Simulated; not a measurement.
# Na on Ag(111): change of the work function, part 2 of 5

How does Na on the fcc site change the work function of Ag(111) as the layer fills?

Plane-wave DFT, LDA, built-in PAW.

So far, work function, upper face (eV): step 2 (the clean slab) 4.82.

## Step 3: Adsorbate added, k-mesh 4×4×1, coverage 0.111 ML

System of this step: Na/Ag(111). The cell holds 37 atoms: 36 Ag and 1 Na. Its edges and angles: a = 8.676 Å, b = 8.676 Å, c = 27.633 Å, α = 90.0°, β = 90.0°, γ = 60.0°. Vacuum lies along c.

The clean slab as it ended is repeated in the plane and the adsorbate is set on one face; the cell's size fixes the coverage, and the k-mesh shrinks with it to keep the sampling density about even. Adsorbate and upper layers relax, since the dipole depends on the height.

input.yaml

```yaml
crystal:
  lattice:
    - [8.6762002052, 1.0e-10, 0.0]
    - [4.3381001025, 7.5138097861, 0.0]
    - [0.0, 0.0, 27.6332803852]
  atoms:
    - { symbol: Ag, position: [0.0, 0.0, 0.3256942308] }
    - { symbol: Ag, position: [0.1111111111, 0.1111111111, 0.411147806] }
    - { symbol: Ag, position: [0.2222222222, 0.2222222222, 0.4917985501] }
    - { symbol: Ag, position: [0.0, 0.0, 0.5727496969] }
    - { symbol: Ag, position: [0.0, 0.3333333333, 0.3256942308] }
    - { symbol: Ag, position: [0.1111111111, 0.4444444444, 0.411147806] }
    - { symbol: Ag, position: [0.2222222222, 0.5555555556, 0.4917985501] }
    - { symbol: Ag, position: [0.0, 0.3333333333, 0.5727496969] }
    - { symbol: Ag, position: [0.0, 0.6666666667, 0.3256942308] }
    - { symbol: Ag, position: [0.1111111111, 0.7777777778, 0.411147806] }
    - { symbol: Ag, position: [0.2222222222, 0.8888888889, 0.4917985501] }
    - { symbol: Ag, position: [0.0, 0.6666666667, 0.5727496969] }
    - { symbol: Ag, position: [0.3333333333, 0.0, 0.3256942308] }
    - { symbol: Ag, position: [0.4444444444, 0.1111111111, 0.411147806] }
    - { symbol: Ag, position: [0.5555555556, 0.2222222222, 0.4917985501] }
    - { symbol: Ag, position: [0.3333333333, 0.0, 0.5727496969] }
    - { symbol: Ag, position: [0.3333333333, 0.3333333333, 0.3256942308] }
    - { symbol: Ag, position: [0.4444444444, 0.4444444444, 0.411147806] }
    - { symbol: Ag, position: [0.5555555556, 0.5555555556, 0.4917985501] }
    - { symbol: Ag, position: [0.3333333333, 0.3333333333, 0.5727496969] }
    - { symbol: Ag, position: [0.3333333333, 0.6666666667, 0.3256942308] }
    - { symbol: Ag, position: [0.4444444444, 0.7777777778, 0.411147806] }
    - { symbol: Ag, position: [0.5555555556, 0.8888888889, 0.4917985501] }
    - { symbol: Ag, position: [0.3333333333, 0.6666666667, 0.5727496969] }
    - { symbol: Ag, position: [0.6666666667, 0.0, 0.3256942308] }
    - { symbol: Ag, position: [0.7777777778, 0.1111111111, 0.411147806] }
    - { symbol: Ag, position: [0.8888888889, 0.2222222222, 0.4917985501] }
    - { symbol: Ag, position: [0.6666666667, 0.0, 0.5727496969] }
    - { symbol: Ag, position: [0.6666666667, 0.3333333333, 0.3256942308] }
    - { symbol: Ag, position: [0.7777777778, 0.4444444444, 0.411147806] }
    - { symbol: Ag, position: [0.8888888889, 0.5555555556, 0.4917985501] }
    - { symbol: Ag, position: [0.6666666667, 0.3333333333, 0.5727496969] }
    - { symbol: Ag, position: [0.6666666667, 0.6666666667, 0.3256942308] }
    - { symbol: Ag, position: [0.7777777778, 0.7777777778, 0.411147806] }
    - { symbol: Ag, position: [0.8888888889, 0.8888888889, 0.4917985501] }
    - { symbol: Ag, position: [0.6666666667, 0.6666666667, 0.5727496969] }
    - { symbol: Na, position: [0.1111111111, 0.1111111111, 0.6743057692] }
kpoints:
  mp_grid: { grid: [4, 4, 1] }
hamiltonian:
  xc: lda
scf:
  occupations: { method: fermi_dirac, width: 0.1 }
  convergence: { dr2_threshold: 1.0e-08 }
efield:
  axis: 3
  dipole_correction: true
  ramp_position: 0.97
  ramp_width: 0.06
relax:
  f_tol: 0.02
  max_steps: 60
  constraints:
    - { sites: [0, 1, 4, 5, 8, 9, 12, 13, 16, 17, 20, 21, 24, 25, 28, 29, 32, 33] }
output:
  bader: true
  write_potential: true
  write_density: true
  volumetric_format: npy
```

Command:

```
dft run input.yaml --threads 4 --pin off --max-ram 12288MiB --backend cpu --events-out ev --progress --plain --runs-dir out
```

Numbers of over 12 decimals in the logs are rounded to 6 here.

Output:

```text
[...]
Crystal: 37 atoms, lattice volume = 1801.450 Å³
Basis set: ecut = 420 eV, 35331 PW (Γ)
Bands: 416, of which v1, the nominal top of the filled ones, is band 347 counted from 1 (346 counted from 0)
Symmetry: 6 space group operations
[...]
k-points: 4 of 16 (time reversal used)
[...]
SCF iter   1: F=—  HF=-269951.049453 eV  |F-HF|=—  |Δ(HF+E_count)|=         —  Δρ=7.63e-3  dr2=1.37e0  ethr=1.77e-3  p=0.697 e·Å  D=7.01e-2 V/Å  ΔV_dip=-1.94 eV  dr2_dipole=3.38e-2  V_vac-E_F(+/−)=2.82/4.75 eV  ⟨swp⟩=6.2  Hψ=6427  notcnv=0  defer=160
[...]
SCF iter  10: F=-269950.767567 eV  HF=-269950.767567 eV  |F-HF|=4.89e-9  |Δ(HF+E_count)|=   7.97e-9  Δρ=4.56e-7  dr2=7.11e-9  ethr=1.44e-12  p=0.805 e·Å  D=8.09e-2 V/Å  ΔV_dip=-2.23 eV  dr2_dipole=3.23e-11  V_vac-E_F(+/−)=2.55/4.79 eV  ⟨swp⟩=8.0  Hψ=9710  notcnv=0
SCF 1 converged in 10 iterations: F = -269950.767567 eV  dr2 = 7.11e-9
[...]
relax step   1: F+E_penalty+E_count = -269950.76756669 eV  Δ(F+E_penalty+E_count) = +0.000e0 eV  max|allowed force component| = 7.398e-1 eV/Å  Δτ_max = 0.0000 Å  (10 SCF iters, accepted)
[...]
SCF iter   9: F=-269950.863160 eV  HF=-269950.863160 eV  |F-HF|=3.49e-10  |Δ(HF+E_count)|=   3.14e-9  Δρ=3.54e-7  dr2=2.57e-9  ethr=1.44e-12  p=0.755 e·Å  D=7.58e-2 V/Å  ΔV_dip=-2.10 eV  dr2_dipole=2.59e-11  V_vac-E_F(+/−)=2.69/4.78 eV  ⟨swp⟩=8.0  Hψ=9703  notcnv=0
SCF 2 converged in 9 iterations: F = -269950.863160 eV  dr2 = 2.57e-9
relax step   2: F+E_penalty+E_count = -269950.86315963 eV  Δ(F+E_penalty+E_count) = -9.559e-2 eV  max|allowed force component| = 5.987e-1 eV/Å  Δτ_max = 0.1477 Å  (9 SCF iters, accepted)
SCF iter   1: F=—  HF=-269950.947319 eV  |F-HF|=—  |Δ(HF+E_count)|=         —  Δρ=6.17e-4  dr2=1.59e-2  ethr=3.07e-5  p=0.755 e·Å  D=7.58e-2 V/Å  ΔV_dip=-2.10 eV  dr2_dipole=5.32e-3  V_vac-E_F(+/−)=2.69/4.79 eV  ⟨swp⟩=5.8  Hψ=4288  notcnv=0  defer=185
[...]
SCF iter   9: F=-269950.956682 eV  HF=-269950.956682 eV  |F-HF|=1.16e-9  |Δ(HF+E_count)|=   8.03e-9  Δρ=2.78e-7  dr2=1.72e-9  ethr=1.44e-12  p=0.678 e·Å  D=6.82e-2 V/Å  ΔV_dip=-1.88 eV  dr2_dipole=2.62e-11  V_vac-E_F(+/−)=2.90/4.79 eV  ⟨swp⟩=8.0  Hψ=9561  notcnv=0
SCF 3 converged in 9 iterations: F = -269950.956682 eV  dr2 = 1.72e-9
relax step   3: F+E_penalty+E_count = -269950.95668155 eV  Δ(F+E_penalty+E_count) = -9.352e-2 eV  max|allowed force component| = 2.086e-1 eV/Å  Δτ_max = 0.1986 Å  (9 SCF iters, accepted)
[...]
relax step   4: F+E_penalty+E_count = -269950.96627587 eV  Δ(F+E_penalty+E_count) = -9.594e-3 eV  max|allowed force component| = 1.100e-1 eV/Å  Δτ_max = 0.1568 Å  (9 SCF iters, accepted)
[...]
relax step   5: F+E_penalty+E_count = -269950.96862265 eV  Δ(F+E_penalty+E_count) = -2.347e-3 eV  max|allowed force component| = 2.011e-2 eV/Å  Δτ_max = 0.0545 Å  (8 SCF iters, accepted)
SCF iter   1: F=—  HF=-269950.966856 eV  |F-HF|=—  |Δ(HF+E_count)|=         —  Δρ=7.82e-5  dr2=1.06e-4  ethr=1.51e-7  p=0.643 e·Å  D=6.46e-2 V/Å  ΔV_dip=-1.78 eV  dr2_dipole=1.23e-6  V_vac-E_F(+/−)=3.00/4.79 eV  ⟨swp⟩=3.5  Hψ=3943  notcnv=0  defer=180
[...]
SCF iter   7: F=-269950.968801 eV  HF=-269950.968801 eV  |F-HF|=1.57e-9  |Δ(HF+E_count)|=   1.40e-9  Δρ=2.49e-7  dr2=1.70e-9  ethr=1.44e-12  p=0.640 e·Å  D=6.43e-2 V/Å  ΔV_dip=-1.78 eV  dr2_dipole=2.52e-10  V_vac-E_F(+/−)=3.01/4.79 eV  ⟨swp⟩=8.0  Hψ=9437  notcnv=0
SCF 6 converged in 7 iterations: F = -269950.968801 eV  dr2 = 1.70e-9
relax step   6: F+E_penalty+E_count = -269950.96880128 eV  Δ(F+E_penalty+E_count) = -1.786e-4 eV  max|allowed force component| = 7.381e-4 eV/Å  Δτ_max = 0.0093 Å  (7 SCF iters, accepted)
NSCF: frozen V_eff on 4 k-points
[...]
SCF converged after 7 iterations
Free energy (F): -269950.968801 eV
[...]
Internal energy: -269950.717348 eV  (E = F + TS)
E sigma→0 (E₀):  -269950.843074 eV
Entropy (-TS):   -0.251454 eV (-6.796 meV/atom)
Fermi energy:    3.368505 eV
Dipole field:    D = 0.064309 V/Å  (p = 0.640220 e·Å, saw-weighted, corrected)
Work function:   Φ+ = 3.0104 eV   Φ− = 4.7875 eV
[...]
--- Forces (eV/Å), atoms counted from 1 ---
  atom   1  Ag     0.00726958     0.00419710     0.38230480
  atom   2  Ag     0.00000000     0.00000000    -0.39293514
  atom   3  Ag    -0.00018090    -0.00010444    -0.00023203
  atom   4  Ag    -0.00018005    -0.00010395    -0.00034997
  atom   5  Ag     0.00000000    -0.00839419     0.38230480
  atom   6  Ag     0.01627526     0.02319114    -0.38090972
  atom   7  Ag    -0.00012344     0.00007127    -0.00015493
  atom   8  Ag    -0.00000000     0.00020791    -0.00034997
  atom   9  Ag     0.00124696    -0.00071993     0.37683852
  atom  10  Ag    -0.01194648    -0.02569036    -0.38090972
  atom  11  Ag    -0.00000000     0.00020888    -0.00023203
  atom  12  Ag    -0.00006259     0.00003614    -0.00021178
  atom  13  Ag    -0.00726958     0.00419710     0.38230480
  atom  14  Ag     0.02822174     0.00249922    -0.38090972
  atom  15  Ag     0.00000000    -0.00014254    -0.00015493
  atom  16  Ag     0.00018005    -0.00010395    -0.00034997
  atom  17  Ag    -0.00662457    -0.00382470     0.38449232
  atom  18  Ag     0.00000000     0.00000000    -0.34180780
  atom  19  Ag     0.00012344     0.00007127    -0.00015493
  atom  20  Ag    -0.00004946    -0.00002856    -0.00022936
  atom  21  Ag    -0.00000000     0.00764940     0.38449232
  atom  22  Ag     0.01194648    -0.02569036    -0.38090972
  atom  23  Ag    -0.00026353     0.00015215     0.00000323
  atom  24  Ag    -0.00000000     0.00005712    -0.00022936
  atom  25  Ag    -0.00000000     0.00143986     0.37683852
  atom  26  Ag    -0.02822174     0.00249922    -0.38090972
  atom  27  Ag     0.00018090    -0.00010444    -0.00023203
  atom  28  Ag     0.00000000    -0.00007228    -0.00021178
  atom  29  Ag     0.00662457    -0.00382470     0.38449232
  atom  30  Ag    -0.01627526     0.02319114    -0.38090972
  atom  31  Ag     0.00000000    -0.00030430     0.00000323
  atom  32  Ag     0.00004946    -0.00002856    -0.00022936
  atom  33  Ag    -0.00124696    -0.00071993     0.37683852
  atom  34  Ag     0.00000000     0.00000000    -0.40636300
  atom  35  Ag     0.00026353     0.00015215     0.00000323
  atom  36  Ag     0.00006259     0.00003614    -0.00021178
  atom  37  Na    -0.00000000     0.00000000    -0.00073813
  max |Σ_I F_I| component: 8.00e-5 eV/Å
--- Band table (eV) ---
  k-point 0: bands = [... 343 lower, 2.0773, 2.7827, 2.8195, 2.8195, 2.8989, 2.8989, 2.9120, 3.3955, ... 65 higher]
  k-point 1: bands = [... 343 lower, 2.3680, 2.4971, 2.5408, 2.6509, 3.6579, 3.7193, 3.7986, 4.0805, ... 65 higher]
  k-point 2: bands = [... 343 lower, 2.9260, 3.0488, 3.2144, 3.2710, 3.6964, 3.6966, 3.7044, 3.7112, ... 65 higher]
  k-point 3: bands = [... 343 lower, 3.0829, 3.0904, 3.5682, 3.5889, 3.6521, 3.7252, 3.8090, 3.8230, ... 65 higher]
--- Relaxed structure (6 steps of the walk, 6 accepted, 0 SCFs on fresh bases) ---
  F+E_penalty+E_count = -269950.96880128 eV   max|allowed force component| = 7.381e-4 eV/Å
  atoms:
    - { symbol: Ag, position: [1.111111328069972e-11, 1.1111113280699723e-11, 0.3256942308] }
    - { symbol: Ag, position: [0.111111, 0.111111, 0.411148] }
    - { symbol: Ag, position: [0.222510, 0.222510, 0.491586] }
    - { symbol: Ag, position: [-0.000845698, -0.000845698, 0.572478] }
    - { symbol: Ag, position: [1.1111112030448567e-11, 0.333333, 0.3256942308] }
    - { symbol: Ag, position: [0.111111, 0.444444, 0.411148] }
    - { symbol: Ag, position: [0.222570, 0.555382, 0.492408] }
    - { symbol: Ag, position: [-0.000845698, 0.335025, 0.572478] }
    - { symbol: Ag, position: [-2.2222224060897133e-11, 0.666667, 0.3256942308] }
    - { symbol: Ag, position: [0.111111, 0.777778, 0.411148] }
    - { symbol: Ag, position: [0.222510, 0.888314, 0.491586] }
    - { symbol: Ag, position: [-9.26365077111857e-5, 0.666713, 0.573429] }
    - { symbol: Ag, position: [0.333333, 1.1111113280699725e-11, 0.3256942308] }
    - { symbol: Ag, position: [0.444444, 0.111111, 0.411148] }
    - { symbol: Ag, position: [0.555382, 0.222570, 0.492408] }
    - { symbol: Ag, position: [0.335025, -0.000845698, 0.572478] }
    - { symbol: Ag, position: [0.333333, 0.333333, 0.3256942308] }
    - { symbol: Ag, position: [0.444444, 0.444444, 0.411148] }
    - { symbol: Ag, position: [0.555382, 0.555382, 0.492408] }
    - { symbol: Ag, position: [0.332641, 0.332641, 0.573822] }
    - { symbol: Ag, position: [0.333333, 0.666667, 0.3256942308] }
    - { symbol: Ag, position: [0.444444, 0.777778, 0.411148] }
    - { symbol: Ag, position: [0.556054, 0.888640, 0.491869] }
    - { symbol: Ag, position: [0.332641, 0.668051, 0.573822] }
    - { symbol: Ag, position: [0.666667, -2.2222204306928902e-11, 0.3256942308] }
    - { symbol: Ag, position: [0.777778, 0.111111, 0.411148] }
    - { symbol: Ag, position: [0.888314, 0.222510, 0.491586] }
    - { symbol: Ag, position: [0.666713, -9.263650771113463e-5, 0.573429] }
    - { symbol: Ag, position: [0.666667, 0.333333, 0.3256942308] }
    - { symbol: Ag, position: [0.777778, 0.444444, 0.411148] }
    - { symbol: Ag, position: [0.888640, 0.556054, 0.491869] }
    - { symbol: Ag, position: [0.668051, 0.332641, 0.573822] }
    - { symbol: Ag, position: [0.666667, 0.666667, 0.3256942308] }
    - { symbol: Ag, position: [0.777778, 0.777778, 0.411148] }
    - { symbol: Ag, position: [0.888640, 0.888640, 0.491869] }
    - { symbol: Ag, position: [0.666713, 0.666713, 0.573429] }
    - { symbol: Na, position: [0.111111, 0.111111, 0.657736] }
--- Bader charges: 37 sites ---
  site symbol  charge [e]  shift [e]
     0     Ag     -0.0200     0.0000
     1     Ag      0.0143     0.0000
     2     Ag      0.0116     0.0000
     3     Ag     -0.1796     0.0000
     4     Ag     -0.0200     0.0000
     5     Ag      0.0149     0.0000
     6     Ag      0.0200     0.0000
     7     Ag     -0.1796     0.0000
     8     Ag     -0.0171     0.0000
     9     Ag      0.0149     0.0000
    10     Ag      0.0116     0.0000
    11     Ag     -0.0457     0.0000
    12     Ag     -0.0200     0.0000
    13     Ag      0.0149     0.0000
    14     Ag      0.0200     0.0000
    15     Ag     -0.1796     0.0000
    16     Ag     -0.0178     0.0000
    17     Ag      0.0165     0.0000
    18     Ag      0.0200     0.0000
    19     Ag     -0.0619     0.0000
    20     Ag     -0.0178     0.0000
    21     Ag      0.0149     0.0000
    22     Ag      0.0143     0.0000
    23     Ag     -0.0619     0.0000
    24     Ag     -0.0170     0.0000
    25     Ag      0.0149     0.0000
    26     Ag      0.0116     0.0000
    27     Ag     -0.0457     0.0000
    28     Ag     -0.0179     0.0000
    29     Ag      0.0149     0.0000
    30     Ag      0.0143     0.0000
    31     Ag     -0.0619     0.0000
    32     Ag     -0.0171     0.0000
    33     Ag      0.0148     0.0000
    34     Ag      0.0142     0.0000
    35     Ag     -0.0457     0.0000
    36     Na      0.7538     0.0000
  estimated error of the sums over rays = 2.5e-4 e
```

Elapsed: 12 min, on 4 threads of Arm Neoverse V2, shared host; peak memory 9.1 GiB; 46 min of CPU time.

The steps of the relaxation:

```csv
step,energy less that of the first step (eV),largest force component (eV/Å)
1,0.0000,0.7398
2,-0.0956,0.5987
3,-0.1891,0.2086
4,-0.1987,0.1100
5,-0.2011,0.0201
6,-0.2012,0.0007
```

Forces are held to the 6 operations that the run works with; a distortion that breaks them can't arise in this run.

The atoms that moved most (Å):

```csv
atom,dx,dy,dz,length
Na37,0.000,0.000,-0.458,0.458
Ag24,0.000,0.010,0.030,0.031
Ag20,-0.009,-0.005,0.030,0.031
Ag32,0.009,-0.005,0.030,0.031
Ag12,-0.001,0.000,0.019,0.019
Ag36,0.001,0.000,0.019,0.019
Ag28,0.000,-0.001,0.019,0.019
Ag15,0.000,0.003,0.017,0.017
```

The relaxed structure:

```xyz
37
Lattice="8.6762 0.0000 0.0000 4.3381 7.5138 0.0000 0.0000 0.0000 27.6333" Properties=species:S:1:pos:R:3
Ag    0.0000    0.0000    9.0000
Ag    1.4460    0.8349   11.3614
Ag    2.8958    1.6719   13.5841
Ag   -0.0110   -0.0064   15.8194
Ag    1.4460    2.5046    9.0000
Ag    2.8921    3.3395   11.3614
Ag    4.3404    4.1730   13.6068
Ag    1.4460    2.5173   15.8194
Ag    2.8921    5.0092    9.0000
Ag    4.3381    5.8441   11.3614
Ag    5.7841    6.6746   13.5841
Ag    2.8915    5.0096   15.8457
Ag    2.8921    0.0000    9.0000
Ag    4.3381    0.8349   11.3614
Ag    5.7841    1.6723   13.6068
Ag    2.9031   -0.0064   15.8194
Ag    4.3381    2.5046    9.0000
Ag    5.7841    3.3395   11.3614
Ag    7.2279    4.1730   13.6068
Ag    4.3291    2.4994   15.8566
Ag    5.7841    5.0092    9.0000
Ag    7.2302    5.8441   11.3614
Ag    8.6794    6.6771   13.5920
Ag    5.7841    5.0196   15.8566
Ag    5.7841    0.0000    9.0000
Ag    7.2302    0.8349   11.3614
Ag    8.6725    1.6719   13.5841
Ag    5.7841   -0.0007   15.8457
Ag    7.2302    2.5046    9.0000
Ag    8.6762    3.3395   11.3614
Ag   10.1222    4.1781   13.5920
Ag    7.2392    2.4994   15.8566
Ag    8.6762    5.0092    9.0000
Ag   10.1222    5.8441   11.3614
Ag   11.5650    6.6771   13.5920
Ag    8.6768    5.0096   15.8457
Na    1.4460    0.8349   18.1754
```

This step gave:

| Item | Value |
| --- | --- |
| energy at zero smearing | -269950.8431 eV |
| work function, upper face | 3.010 eV |
| work function, lower face | 4.787 eV |
| dipole along the normal | 0.6402 e·Å |
| step between the vacuum levels | -1.777 eV |

Running mean over 2.361 Å of the planar mean; the ramp of the sawtooth is left out. Table of electron's electrostatic potential energy less the Fermi level by z:

```csv
z (Å),electron's electrostatic potential energy less the Fermi level (eV)
4,4.79
5,4.78
6,4.72
7,3.83
8,-1.97
9,-5.61
10,-5.79
11,-5.85
12,-6.46
13,-6.43
14,-6.22
15,-6.52
16,-5.61
17,-1.53
18,2.58
19,2.68
20,2.97
21,3.01
22,3.01
23,3.01
24,3.01
```

The relaxation took 6 steps and lowered the energy by 0.20 eV; the largest force on the free atoms ends at 7.4e-4 eV/Å.

The covered face has 3.01 eV, -1.81 eV against the clean one; the bare back face has moved by -0.09 eV, a measure of how thin the slab is.

(Continued in part 3 of 5.)

[Logs are printed without paths, hosts, clocks, repeated set-up lines and the standing remarks that a program may print on its own settings, such as how far it seeks lower states.]

[Hosts, paths, dates, database ids (printed as entryN), source tags and the programs' standing remarks are cut or masked in the printed files.]

[Maps of the electrostatic potential energy from the program leave out the sawtooth potential of an applied field or a dipole correction, so their vacuum need not be flat; planar profiles and work functions include it.]
